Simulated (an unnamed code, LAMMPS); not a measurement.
# Relaxing amorphous 68SiO2-32P2O5 (mol %) (120 atoms), part 2 of 4

Aim: bring amorphous 68SiO2-32P2O5 (mol %) (120 atoms) to a nearby minimum of the energy and see what moves.

unnamed code; Kohn-Sham DFT, PBE, PAW (set soft_2), plane waves.

The cell: 19 Si, 18 P and 83 O. The quench rate of 50 K/ps is orders of magnitude faster than experiment. The starting topology of bonds comes from the classical model. Only the Γ point is sampled, in a cell whose shortest periodic width is 12 Å.

So far. Step 3 (Single point at the start): Neighbours are counted within 2.08 Å (O-Si), 2.08 Å (O-P).

### Step 4. Cell and atoms relaxed

Cell and atoms are freed together, to release stress as well as forces.

input.yaml

```yaml
crystal:
  lattice:
    - [12.0404, 0.0, 0.0]
    - [0.0, 12.0404, 0.0]
    - [0.0, 0.0, 12.0404]
  atoms:
    [... the 120 atom lines of step 3 ...]
kpoints:
  mp_grid: { grid: [1, 1, 1] }
hamiltonian:
  xc: pbe
scf:
  occupations: { method: fermi_dirac, width: 0.025 }
output:
  forces: true
relax:
  f_tol: 0.04
  max_steps: 250
  cell: {}
```

The run is started by

```console
$ dft run input.yaml --threads 4 --pin off --max-ram 8192MiB --backend cpu --events-out ev --progress --plain --runs-dir out
```

Numbers of over 12 decimals in the logs are rounded to 6 here.

The log of the run:

```text
[...]
Crystal: 120 atoms, lattice volume = 1745.512 Å³
Basis set: ecut = 420 eV, 34049 PW (Γ), exchange–correlation on 162×162×162 points (8 copies of the dense FFT grid, shifted against one another)
Bands: 452, of which v1, the nominal top of the filled ones, is band 332 counted from 1 (331 counted from 0)
Symmetry: 1 space group operations
[...]
k-points: 1
[...]
SCF iter   1: F=—  HF=-72837.221789 eV  |F-HF|=—  |Δ(HF+E_count)|=         —  Δρ=8.66e-3  dr2=2.15e0  ethr=1.77e-3  ⟨swp⟩=7.0  Hψ=2392  notcnv=0  defer=98
[...]
SCF iter  11: F=-72836.436150 eV  HF=-72836.436150 eV  |F-HF|=1.36e-8  |Δ(HF+E_count)|=   3.97e-8  Δρ=1.16e-6  dr2=2.43e-8  ethr=1.51e-11  ⟨swp⟩=5.0  Hψ=1501  notcnv=0
SCF 1 converged in 11 iterations: F = -72836.436150 eV  dr2 = 2.43e-8
[...]
relax step   1: F+E_penalty+E_count = -72836.43614996 eV  Δ(F+E_penalty+E_count) = +0.000e0 eV  max|allowed force component| = 3.948e0 eV/Å  Δτ_max = 0.0000 Å  P = +1.260 GPa  Ω = 1745.512 Å³  (11 SCF iters, dr2 threshold 1.00e-7 eV, accepted)
[... from here on, the SCF cycles and remarks between the steps are left out ...]
relax step   2: F+E_penalty+E_count = -72839.81065028 eV  Δ(F+E_penalty+E_count) = -3.375e0 eV  max|allowed force component| = 3.312e0 eV/Å  Δτ_max = 0.1543 Å  P = +0.916 GPa  Ω = 1723.993 Å³  energy of the carried Pulay correction = +7.713e-2 eV  (8 SCF iters, dr2 threshold 1.20e-5 eV, accepted)
relax step   3: F+E_penalty+E_count = -72844.10000543 eV  Δ(F+E_penalty+E_count) = -4.289e0 eV  max|allowed force component| = 1.029e0 eV/Å  Δτ_max = 0.1945 Å  P = +0.040 GPa  Ω = 1702.799 Å³  energy of the carried Pulay correction = +1.540e-1 eV  (8 SCF iters, dr2 threshold 1.20e-5 eV, accepted)
relax step   4: F+E_penalty+E_count = -72845.05347881 eV  Δ(F+E_penalty+E_count) = -9.535e-1 eV  max|allowed force component| = 9.687e-1 eV/Å  Δτ_max = 0.2000 Å  P = +0.146 GPa  Ω = 1693.830 Å³  energy of the carried Pulay correction = +1.869e-1 eV  (8 SCF iters, dr2 threshold 1.20e-5 eV, accepted)
relax step   5: F+E_penalty+E_count = -72845.59715215 eV  Δ(F+E_penalty+E_count) = -5.437e-1 eV  max|allowed force component| = 5.497e-1 eV/Å  Δτ_max = 0.1947 Å  P = -0.481 GPa  Ω = 1687.226 Å³  energy of the carried Pulay correction = +2.112e-1 eV  (8 SCF iters, dr2 threshold 1.20e-5 eV, accepted)
relax step   6: F+E_penalty+E_count = -72845.93180992 eV  Δ(F+E_penalty+E_count) = -3.347e-1 eV  max|allowed force component| = 3.759e-1 eV/Å  Δτ_max = 0.2000 Å  P = -0.176 GPa  Ω = 1683.965 Å³  energy of the carried Pulay correction = +2.232e-1 eV  (7 SCF iters, dr2 threshold 1.20e-5 eV, accepted)
relax step   7: F+E_penalty+E_count = -72846.23936854 eV  Δ(F+E_penalty+E_count) = -3.076e-1 eV  max|allowed force component| = 3.458e-1 eV/Å  Δτ_max = 0.2000 Å  P = -0.056 GPa  Ω = 1680.704 Å³  energy of the carried Pulay correction = +2.352e-1 eV  (7 SCF iters, dr2 threshold 8.83e-6 eV, accepted)
relax step   8: F+E_penalty+E_count = -72846.45210435 eV  Δ(F+E_penalty+E_count) = -2.127e-1 eV  max|allowed force component| = 4.519e-1 eV/Å  Δτ_max = 0.1986 Å  P = -0.146 GPa  Ω = 1678.291 Å³  energy of the carried Pulay correction = +2.442e-1 eV  (7 SCF iters, dr2 threshold 7.48e-6 eV, accepted)
relax step   9: F+E_penalty+E_count = -72846.71683349 eV  Δ(F+E_penalty+E_count) = -2.647e-1 eV  max|allowed force component| = 3.571e-1 eV/Å  Δτ_max = 0.2000 Å  P = -0.002 GPa  Ω = 1672.471 Å³  energy of the carried Pulay correction = +2.658e-1 eV  (8 SCF iters, dr2 threshold 1.20e-5 eV, accepted)
relax step  10: F+E_penalty+E_count = -72846.84126376 eV  Δ(F+E_penalty+E_count) = -1.244e-1 eV  max|allowed force component| = 4.457e-1 eV/Å  Δτ_max = 0.1548 Å  P = -0.314 GPa  Ω = 1671.035 Å³  energy of the carried Pulay correction = +2.711e-1 eV  (8 SCF iters, dr2 threshold 7.97e-6 eV, accepted)
relax step  11: F+E_penalty+E_count = -72847.12052315 eV  Δ(F+E_penalty+E_count) = -2.793e-1 eV  max|allowed force component| = 6.890e-1 eV/Å  Δτ_max = 0.2000 Å  P = +0.116 GPa  Ω = 1664.319 Å³  energy of the carried Pulay correction = +2.961e-1 eV  (8 SCF iters, dr2 threshold 1.20e-5 eV, accepted)
relax step  12: F+E_penalty+E_count = -72847.28274198 eV  Δ(F+E_penalty+E_count) = -1.622e-1 eV  max|allowed force component| = 8.805e-1 eV/Å  Δτ_max = 0.1903 Å  P = -0.269 GPa  Ω = 1664.728 Å³  energy of the carried Pulay correction = +2.946e-1 eV  (8 SCF iters, dr2 threshold 1.20e-5 eV, accepted)
relax step  13: F+E_penalty+E_count = -72847.61669906 eV  Δ(F+E_penalty+E_count) = -3.340e-1 eV  max|allowed force component| = 5.134e-1 eV/Å  Δτ_max = 0.2000 Å  P = +0.016 GPa  Ω = 1666.282 Å³  energy of the carried Pulay correction = +2.888e-1 eV  (8 SCF iters, dr2 threshold 1.20e-5 eV, accepted)
relax step  14: F+E_penalty+E_count = -72847.49827816 eV  Δ(F+E_penalty+E_count) = +1.184e-1 eV  max|allowed force component| = 9.721e-1 eV/Å  Δτ_max = 0.0992 Å  P = +0.102 GPa  Ω = 1669.823 Å³  energy of the carried Pulay correction = +2.756e-1 eV  (7 SCF iters, dr2 threshold 1.20e-5 eV, rejected (line search))
[...]
relax step  52: F+E_penalty+E_count = -72848.64577523 eV  Δ(F+E_penalty+E_count) = -6.202e-4 eV  max|allowed force component| = 5.727e-2 eV/Å  Δτ_max = 0.0488 Å  P = -0.011 GPa  Ω = 1663.782 Å³  energy of the carried Pulay correction = +2.981e-1 eV  (10 SCF iters, accepted)
relax step  53: F+E_penalty+E_count = -72848.64590593 eV  Δ(F+E_penalty+E_count) = -1.307e-4 eV  max|allowed force component| = 9.118e-2 eV/Å  Δτ_max = 0.0550 Å  P = -0.023 GPa  Ω = 1663.820 Å³  energy of the carried Pulay correction = +2.980e-1 eV  (7 SCF iters, dr2 threshold 2.05e-7 eV, accepted)
relax step  54: F+E_penalty+E_count = -72848.64633753 eV  Δ(F+E_penalty+E_count) = -4.316e-4 eV  max|allowed force component| = 3.950e-2 eV/Å  Δτ_max = 0.0201 Å  P = -0.012 GPa  Ω = 1663.844 Å³  energy of the carried Pulay correction = +2.979e-1 eV  (6 SCF iters, dr2 threshold 5.20e-7 eV, accepted)
relax step  55: F+E_penalty+E_count = -72848.53798418 eV  Δ(F+E_penalty+E_count) = +1.084e-1 eV  max|allowed force component| = 4.079e-2 eV/Å  Δτ_max = 0.0000 Å  P = -0.172 GPa  Ω = 1663.844 Å³  stress off target by 4.11e-1 GPa  SCF on the basis re-selected at this cell (its energy is not comparable with the rows above)  (7 SCF iters)
relax step  56: F+E_penalty+E_count = -72848.56480310 eV  Δ(F+E_penalty+E_count) = -2.682e-2 eV  max|allowed force component| = 5.687e-1 eV/Å  Δτ_max = 0.0718 Å  P = +0.579 GPa  Ω = 1641.854 Å³  energy of the carried Pulay correction = +8.039e-2 eV  (9 SCF iters, dr2 threshold 4.22e-7 eV, rejected (line search))
relax step  57: F+E_penalty+E_count = -72848.57075535 eV  Δ(F+E_penalty+E_count) = -3.277e-2 eV  max|allowed force component| = 5.481e-2 eV/Å  Δτ_max = 0.0349 Å  P = +0.007 GPa  Ω = 1657.990 Å³  energy of the carried Pulay correction = +2.161e-2 eV  (12 SCF iters, accepted)
relax step  58: F+E_penalty+E_count = -72848.57354725 eV  Δ(F+E_penalty+E_count) = -2.792e-3 eV  max|allowed force component| = 1.167e-1 eV/Å  Δτ_max = 0.0582 Å  P = -0.005 GPa  Ω = 1657.444 Å³  energy of the carried Pulay correction = +2.359e-2 eV  (7 SCF iters, dr2 threshold 1.88e-7 eV, accepted)
relax step  59: F+E_penalty+E_count = -72848.57385065 eV  Δ(F+E_penalty+E_count) = -3.034e-4 eV  max|allowed force component| = 6.429e-2 eV/Å  Δτ_max = 0.0273 Å  P = +0.027 GPa  Ω = 1657.485 Å³  energy of the carried Pulay correction = +2.346e-2 eV  (6 SCF iters, dr2 threshold 8.52e-7 eV, accepted)
relax step  60: F+E_penalty+E_count = -72848.57048478 eV  Δ(F+E_penalty+E_count) = +3.366e-3 eV  max|allowed force component| = 1.192e-1 eV/Å  Δτ_max = 0.0367 Å  P = +0.014 GPa  Ω = 1657.833 Å³  energy of the carried Pulay correction = +2.216e-2 eV  (7 SCF iters, dr2 threshold 2.58e-7 eV, rejected (line search))
relax step  61: F+E_penalty+E_count = -72848.57356033 eV  Δ(F+E_penalty+E_count) = +2.903e-4 eV  max|allowed force component| = 1.396e-2 eV/Å  Δτ_max = 0.0135 Å  P = +0.002 GPa  Ω = 1657.757 Å³  energy of the carried Pulay correction = +2.247e-2 eV  (11 SCF iters, accepted)
relax step  62: F+E_penalty+E_count = -72848.54934699 eV  Δ(F+E_penalty+E_count) = +2.421e-2 eV  max|allowed force component| = 1.401e-2 eV/Å  Δτ_max = 0.0000 Å  P = -0.017 GPa  Ω = 1657.757 Å³  stress off target by 5.06e-2 GPa  SCF on the basis re-selected at this cell (its energy is not comparable with the rows above)  (6 SCF iters)
relax step  63: F+E_penalty+E_count = -72848.55165613 eV  Δ(F+E_penalty+E_count) = -2.309e-3 eV  max|allowed force component| = 1.392e-2 eV/Å  Δτ_max = 0.0206 Å  P = -0.009 GPa  Ω = 1657.276 Å³  energy of the carried Pulay correction = +1.833e-3 eV  (9 SCF iters, dr2 threshold 6.41e-9 eV, accepted)
relax step  64: F+E_penalty+E_count = -72848.55086506 eV  Δ(F+E_penalty+E_count) = +7.911e-4 eV  max|allowed force component| = 1.395e-2 eV/Å  Δτ_max = 0.0000 Å  P = -0.010 GPa  Ω = 1657.276 Å³  stress off target by 1.51e-2 GPa  SCF on the basis re-selected at this cell (its energy is not comparable with the rows above)  (5 SCF iters)
[...]
SCF converged after 5 iterations
Free energy (F): -72848.550865 eV
[...]
Internal energy: -72848.550865 eV  (E = F + TS)
E sigma→0 (E₀):  -72848.550865 eV
Fermi energy:    5.365187 eV
[...]
--- Forces (eV/Å), atoms counted from 1 ---
  atom   1  Si     0.00287906    -0.00461071    -0.00119391
  atom   2  Si     0.00491682    -0.00221932     0.00398226
  atom   3  Si    -0.00005047    -0.00411526     0.00445854
  atom   4  Si    -0.00176125    -0.00142917     0.00550309
  atom   5  Si     0.00071700     0.00211835    -0.00131197
  atom   6  Si     0.00393619    -0.00686715     0.00336375
  atom   7  Si     0.00272845    -0.00044758     0.00391669
  atom   8  Si     0.00824440     0.00067678     0.00264817
  atom   9  Si    -0.00397587    -0.00293528     0.00112471
  atom  10  Si     0.00195081     0.00231398     0.00711543
  atom  11  Si     0.00179501    -0.00060419    -0.00398273
  atom  12  Si    -0.00339442    -0.00200776     0.00109986
  atom  13  Si    -0.00059263     0.00756097    -0.00360088
  atom  14  Si     0.00061796    -0.00930190     0.01395485
[...]
atom 119  O     -0.00354924    -0.00005026    -0.00316865
  atom 120  O     -0.00250715    -0.00146697    -0.00164748
  max |Σ_I F_I| component: 4.83e-5 eV/Å
--- Stress (GPa, compression-positive) ---
       -0.008604      -0.002215      -0.000286
       -0.002214      -0.014050       0.001750
       -0.000282       0.001753      -0.007234
  P = ⅓ Tr σ = -0.0100 GPa (-0.100 kbar)
--- Relaxed structure (61 steps of the walk, 51 accepted, 3 SCFs on fresh bases) ---
  F+E_penalty+E_count = -72848.55086506 eV   max|allowed force component| = 1.395e-2 eV/Å   (the final SCF, on the basis selected at the relaxed cell)
  cell:  # Å, volume = 1657.2761 Å³
    - [11.981455, -0.104865, 0.322942]
    - [-0.104865, 12.135294, -0.259194]
    - [0.322942, -0.259194, 11.413149]
  atoms:
    - { symbol: Si, position: [0.634995, 0.255808, 0.099134] }
    - { symbol: Si, position: [0.617361, 0.659099, 0.563385] }
    - { symbol: Si, position: [0.929624, 0.340668, 0.317397] }
    - { symbol: Si, position: [0.096279, 0.830186, 0.418049] }
[...]
- { symbol: O, position: [0.216997, 0.893102, 0.412863] }
```

It took 15 min on 4 threads of Intel Xeon Platinum 8488C (Sapphire Rapids), shared host; peak memory 2.5 GiB.

The steps of the relaxation (22 of 64):

| step | energy less that of the first step (eV) | largest force component (eV/Å) | pressure (GPa) | volume (Å³) |
| --- | --- | --- | --- | --- |
| 1 | 0.0000 | 3.9481 | 1.26 | 1745.51 |
| 4 | -8.6173 | 0.9687 | 0.15 | 1693.83 |
| 7 | -9.8032 | 0.3458 | -0.06 | 1680.70 |
| 10 | -10.4051 | 0.4457 | -0.31 | 1671.03 |
| 13 | -11.1805 | 0.5134 | 0.02 | 1666.28 |
| 16 | -11.3262 | 0.1198 | 0.01 | 1661.82 |
| 19 | -11.4760 | 0.5847 | -0.16 | 1662.02 |
| 22 | -11.6539 | 0.4180 | 0.00 | 1664.14 |
| 25 | -11.8370 | 0.4727 | -0.18 | 1671.11 |
| 28 | -12.0122 | 0.4386 | -0.30 | 1668.20 |
| 31 | -12.1114 | 0.1356 | -0.04 | 1665.01 |
| 34 | -12.1692 | 0.1123 | 0.05 | 1661.97 |
| 37 | -12.1875 | 0.1669 | 0.06 | 1662.18 |
| 40 | -12.1933 | 0.0922 | -0.06 | 1663.45 |
| 43 | -12.2035 | 0.1442 | 0.04 | 1663.13 |
| 46 | -12.2021 | 0.0557 | -0.02 | 1664.65 |
| 49 | -12.2079 | 0.0342 | 0.01 | 1663.91 |
| 52 | -12.2096 | 0.0573 | -0.01 | 1663.78 |
| 55* | -12.1018 | 0.0408 | -0.17 | 1663.84 |
| 58 | -12.1374 | 0.1167 | 0.00 | 1657.44 |
| 61 | -12.1374 | 0.0140 | 0.00 | 1657.76 |
| 64* | -12.1147 | 0.0140 | -0.01 | 1657.28 |

Relaxation steps marked * repeat the geometry before them on a plane-wave basis chosen anew for their cell, so energy and pressure can jump there. Other such steps can lie between the rows shown. Relaxation steps 14, 21, 28, 33, 38, 44, 48, 50 and 2 more were tried and not accepted.

| cell as run | before | after | change |
| --- | --- | --- | --- |
| a (Å) | 12.040 | 11.986 | -0.4 % |
| b (Å) | 12.040 | 12.139 | +0.8 % |
| c (Å) | 12.040 | 11.421 | -5.1 % |
| α (°) | 90.00 | 92.54 | +2.8 % |
| β (°) | 90.00 | 86.82 | -3.5 % |
| γ (°) | 90.00 | 91.03 | +1.1 % |
| volume (Å³/atom) | 14.55 | 13.81 | -5.1 % |

The atoms that moved most (Å, as changes of fractional coordinates times the final cell):

| atom | dx | dy | dz | length |
| --- | --- | --- | --- | --- |
| O46 | 1.777 | -0.443 | -0.230 | 1.846 |
| O83 | -1.225 | -0.437 | -0.916 | 1.591 |
| O38 | -0.122 | -0.726 | -1.127 | 1.346 |
| O39 | 1.256 | -0.353 | 0.031 | 1.305 |
| O79 | 1.109 | -0.225 | -0.419 | 1.206 |
| O57 | -0.066 | 0.888 | -0.774 | 1.180 |
| O94 | 0.518 | 0.479 | 0.832 | 1.091 |
| O107 | 0.937 | 0.378 | 0.408 | 1.089 |

The relaxation changed the energy by -101 meV/atom, and atoms moved by 0.62 Å r.m.s., 1.8 Å at most.

### Step 5. Structure statistics after relaxation

Bonds before and after, by the cutoffs listed below:

| pair | bonds before | bonds after | mean before (Å) | mean after (Å) | spread before (Å) | spread after (Å) |
| --- | --- | --- | --- | --- | --- | --- |
| O-Si | 76 | 78 | 1.627 | 1.646 | 0.040 | 0.050 |
| O-P | 73 | 73 | 1.539 | 1.567 | 0.041 | 0.082 |

Density 2.42 g/cm³, 13.81 Å³ an atom.

g(r), total and by pair (bins of 0.2 Å):

| r (Å) | total | O-O | O-Si | O-P | Si-Si | Si-P | P-P |
| --- | --- | --- | --- | --- | --- | --- | --- |
| 1.40 | 0.63 | 0.00 | 0.00 | 3.04 | 0.00 | 0.00 | 0.00 |
| 1.60 | 4.31 | 0.00 | 10.75 | 9.42 | 0.00 | 0.00 | 0.00 |
| 1.80 | 0.42 | 0.00 | 1.36 | 0.58 | 0.00 | 0.00 | 0.00 |
| 2.00 | 0.02 | 0.00 | 0.00 | 0.11 | 0.00 | 0.00 | 0.00 |
| 2.20 | 0.00 | 0.00 | 0.00 | 0.00 | 0.00 | 0.00 | 0.00 |
| 2.40 | 0.66 | 1.37 | 0.00 | 0.00 | 0.00 | 0.00 | 0.00 |
| 2.60 | 2.16 | 4.50 | 0.00 | 0.00 | 0.00 | 0.00 | 0.00 |
| 2.80 | 0.51 | 0.99 | 0.00 | 0.00 | 0.00 | 0.47 | 0.49 |
| 3.00 | 0.77 | 0.64 | 0.29 | 0.15 | 2.78 | 5.05 | 2.73 |
| 3.20 | 0.71 | 0.56 | 0.41 | 0.52 | 4.34 | 2.52 | 0.83 |
| 3.40 | 0.80 | 0.72 | 0.83 | 1.27 | 0.00 | 0.00 | 0.36 |
| 3.60 | 0.84 | 0.60 | 1.29 | 1.26 | 0.27 | 0.00 | 0.30 |
| 3.80 | 1.02 | 0.64 | 1.94 | 1.34 | 0.00 | 0.27 | 0.00 |
| 4.00 | 1.13 | 0.60 | 2.04 | 1.79 | 0.68 | 0.24 | 0.00 |
| 4.20 | 1.22 | 0.93 | 1.72 | 1.61 | 0.41 | 0.64 | 1.15 |
| 4.40 | 0.89 | 1.04 | 0.61 | 0.84 | 0.76 | 0.90 | 1.06 |
| 4.60 | 1.13 | 1.33 | 0.85 | 0.77 | 1.56 | 1.46 | 1.74 |
| 4.80 | 1.18 | 1.52 | 0.65 | 0.59 | 2.21 | 1.60 | 2.48 |
| 5.00 | 1.19 | 1.36 | 0.86 | 1.08 | 1.31 | 1.39 | 1.15 |
| 5.20 | 1.13 | 1.23 | 0.85 | 1.14 | 1.09 | 1.36 | 1.50 |
| 5.40 | 0.86 | 0.85 | 0.73 | 0.79 | 1.51 | 1.52 | 0.97 |
| 5.60 | 0.76 | 0.68 | 0.87 | 0.82 | 0.46 | 0.98 | 0.78 |

Bonds by pair of elements; cutoffs follow the first minimum of g(r), held within bounds set by covalent radii, and pairs that aren't listed don't count as bonded:

| pair A-B | cutoff (Å) | bonds | mean length (Å) | spread (Å) | shortest (Å) | B about A | A about B |
| --- | --- | --- | --- | --- | --- | --- | --- |
| O-Si | 2.16 | 78 | 1.65 | 0.05 | 1.55 | 0.94 | 4.11 |
| O-P | 2.11 | 73 | 1.57 | 0.082 | 1.46 | 0.88 | 4.06 |

How many atoms have how many bonded neighbours:

| element | mean | 1 | 2 | 4 | 5 |
| --- | --- | --- | --- | --- | --- |
| O | 1.82 | 15 | 68 | 0 | 0 |
| P | 4.06 | 0 | 0 | 17 | 1 |
| Si | 4.11 | 0 | 0 | 17 | 2 |

Bond angles, per cent of each kind in bins of 5°:

| angle (°) | O-Si-O | O-P-O | P-O-Si | Si-O-Si | P-O-P |
| --- | --- | --- | --- | --- | --- |
| 80–85 | 0.8 | 0.9 | 0.0 | 0.0 | 0.0 |
| 85–90 | 4.9 | 1.8 | 0.0 | 0.0 | 0.0 |
| 90–95 | 2.5 | 4.5 | 0.0 | 0.0 | 0.0 |
| 95–100 | 4.1 | 4.5 | 0.0 | 0.0 | 0.0 |
| 100–105 | 9.8 | 14.3 | 0.0 | 0.0 | 0.0 |
| 105–110 | 33.6 | 33.0 | 0.0 | 0.0 | 0.0 |
| 110–115 | 32.0 | 22.3 | 0.0 | 0.0 | 0.0 |
| 115–120 | 6.6 | 11.6 | 0.0 | 0.0 | 0.0 |
| 120–125 | 2.5 | 4.5 | 5.1 | 0.0 | 10.0 |
| 125–130 | 0.8 | 1.8 | 2.6 | 0.0 | 10.0 |
| 130–135 | 0.8 | 0.0 | 7.7 | 10.5 | 20.0 |
| 135–140 | 0.0 | 0.0 | 33.3 | 0.0 | 10.0 |
| 140–145 | 0.0 | 0.0 | 15.4 | 21.1 | 10.0 |
| 145–150 | 0.0 | 0.0 | 5.1 | 26.3 | 20.0 |
| 150–155 | 0.0 | 0.0 | 12.8 | 10.5 | 10.0 |
| 155–160 | 0.0 | 0.0 | 5.1 | 10.5 | 10.0 |
| 160–165 | 0.0 | 0.0 | 10.3 | 21.1 | 0.0 |
| 165–170 | 0.8 | 0.0 | 2.6 | 0.0 | 0.0 |
| 170–175 | 0.0 | 0.9 | 0.0 | 0.0 | 0.0 |
| 175–180 | 0.8 | 0.0 | 0.0 | 0.0 | 0.0 |

Bond angles (no mean is given where the spread exceeds 20°):

| angle | count | mean (°) | spread (°) |
| --- | --- | --- | --- |
| O-Si-O | 122 | 109 | 11.4 |
| O-P-O | 112 | 109 | 9.9 |
| P-O-Si | 39 | 144 | 10.7 |
| Si-O-Si | 19 | 150 | 9.6 |
| P-O-P | 10 | 140 | 10.7 |

Oxygen atoms by the number of network formers (Si, P, Ge, B, Al, As, Ga) bound to them:

| network formers bound to O | O atoms | per cent |
| --- | --- | --- |
| 0 | 0 | 0 |
| 1 | 15 | 18.1 |
| 2 | 68 | 81.9 |

Network units: each former by its oxygen neighbours and how many of them bridge to another former:

| former | O neighbours | bridging O | atoms |
| --- | --- | --- | --- |
| Si | 4 | 3 | 1 |
| Si | 4 | 4 | 16 |
| Si | 5 | 5 | 2 |
| P | 4 | 2 | 3 |
| P | 4 | 3 | 8 |
| P | 4 | 4 | 6 |
| P | 5 | 5 | 1 |

Bond length by coordination (bonds to H left out):

| element | coordination | atoms | mean bond length (Å) |
| --- | --- | --- | --- |
| O | 1 | 15 | 1.48 |
| O | 2 | 68 | 1.62 |
| P | 4 | 17 | 1.56 |
| P | 5 | 1 | 1.67 |
| Si | 4 | 17 | 1.63 |
| Si | 5 | 2 | 1.73 |

Rings of the network by King's shortest-path rule, up to 12 atoms, one path for each pair of neighbours; H, halogens, alkali and alkaline-earth atoms are left out, and the last column divides by all other atoms, bonded or not:

| ring size (atoms) | rings | per network atom |
| --- | --- | --- |
| 8 | 6 | 0.05 |
| 10 | 16 | 0.133 |
| 12 | 11 | 0.092 |

For some of the pairs, g(r) has its first main peak near 2.6 Å (O-O), 1.6 Å (O-Si), 1.6 Å (O-P), 3.1 Å (Si-Si), 3.1 Å (Si-P) and 3.0 Å (P-P). By these cutoffs 82 % of O atoms have 2, 94 % of P atoms have 4 and 89 % of Si atoms have 4 bonded neighbours. The O-Si-O angle averages 109° with a spread of 11°. 82 % of the oxygens bridge two formers (Si and P) and 18 % are non-bridging. The commonest Si unit has 4 oxygens, 4 of them shared with other formers (16 of 19 atoms). Rings of 10 atoms are the most common (48 % of those counted); sizes run from 8 to 12, where the search stops.

(Part 2 of 4 ends here.)

[Logs are printed without paths, hosts, clocks, repeated set-up lines and the standing remarks that a program may print on its own settings, such as how far it seeks lower states.]

[Hosts, paths, dates, database ids (printed as entryN), source tags and the programs' standing remarks are cut or masked in the printed files.]
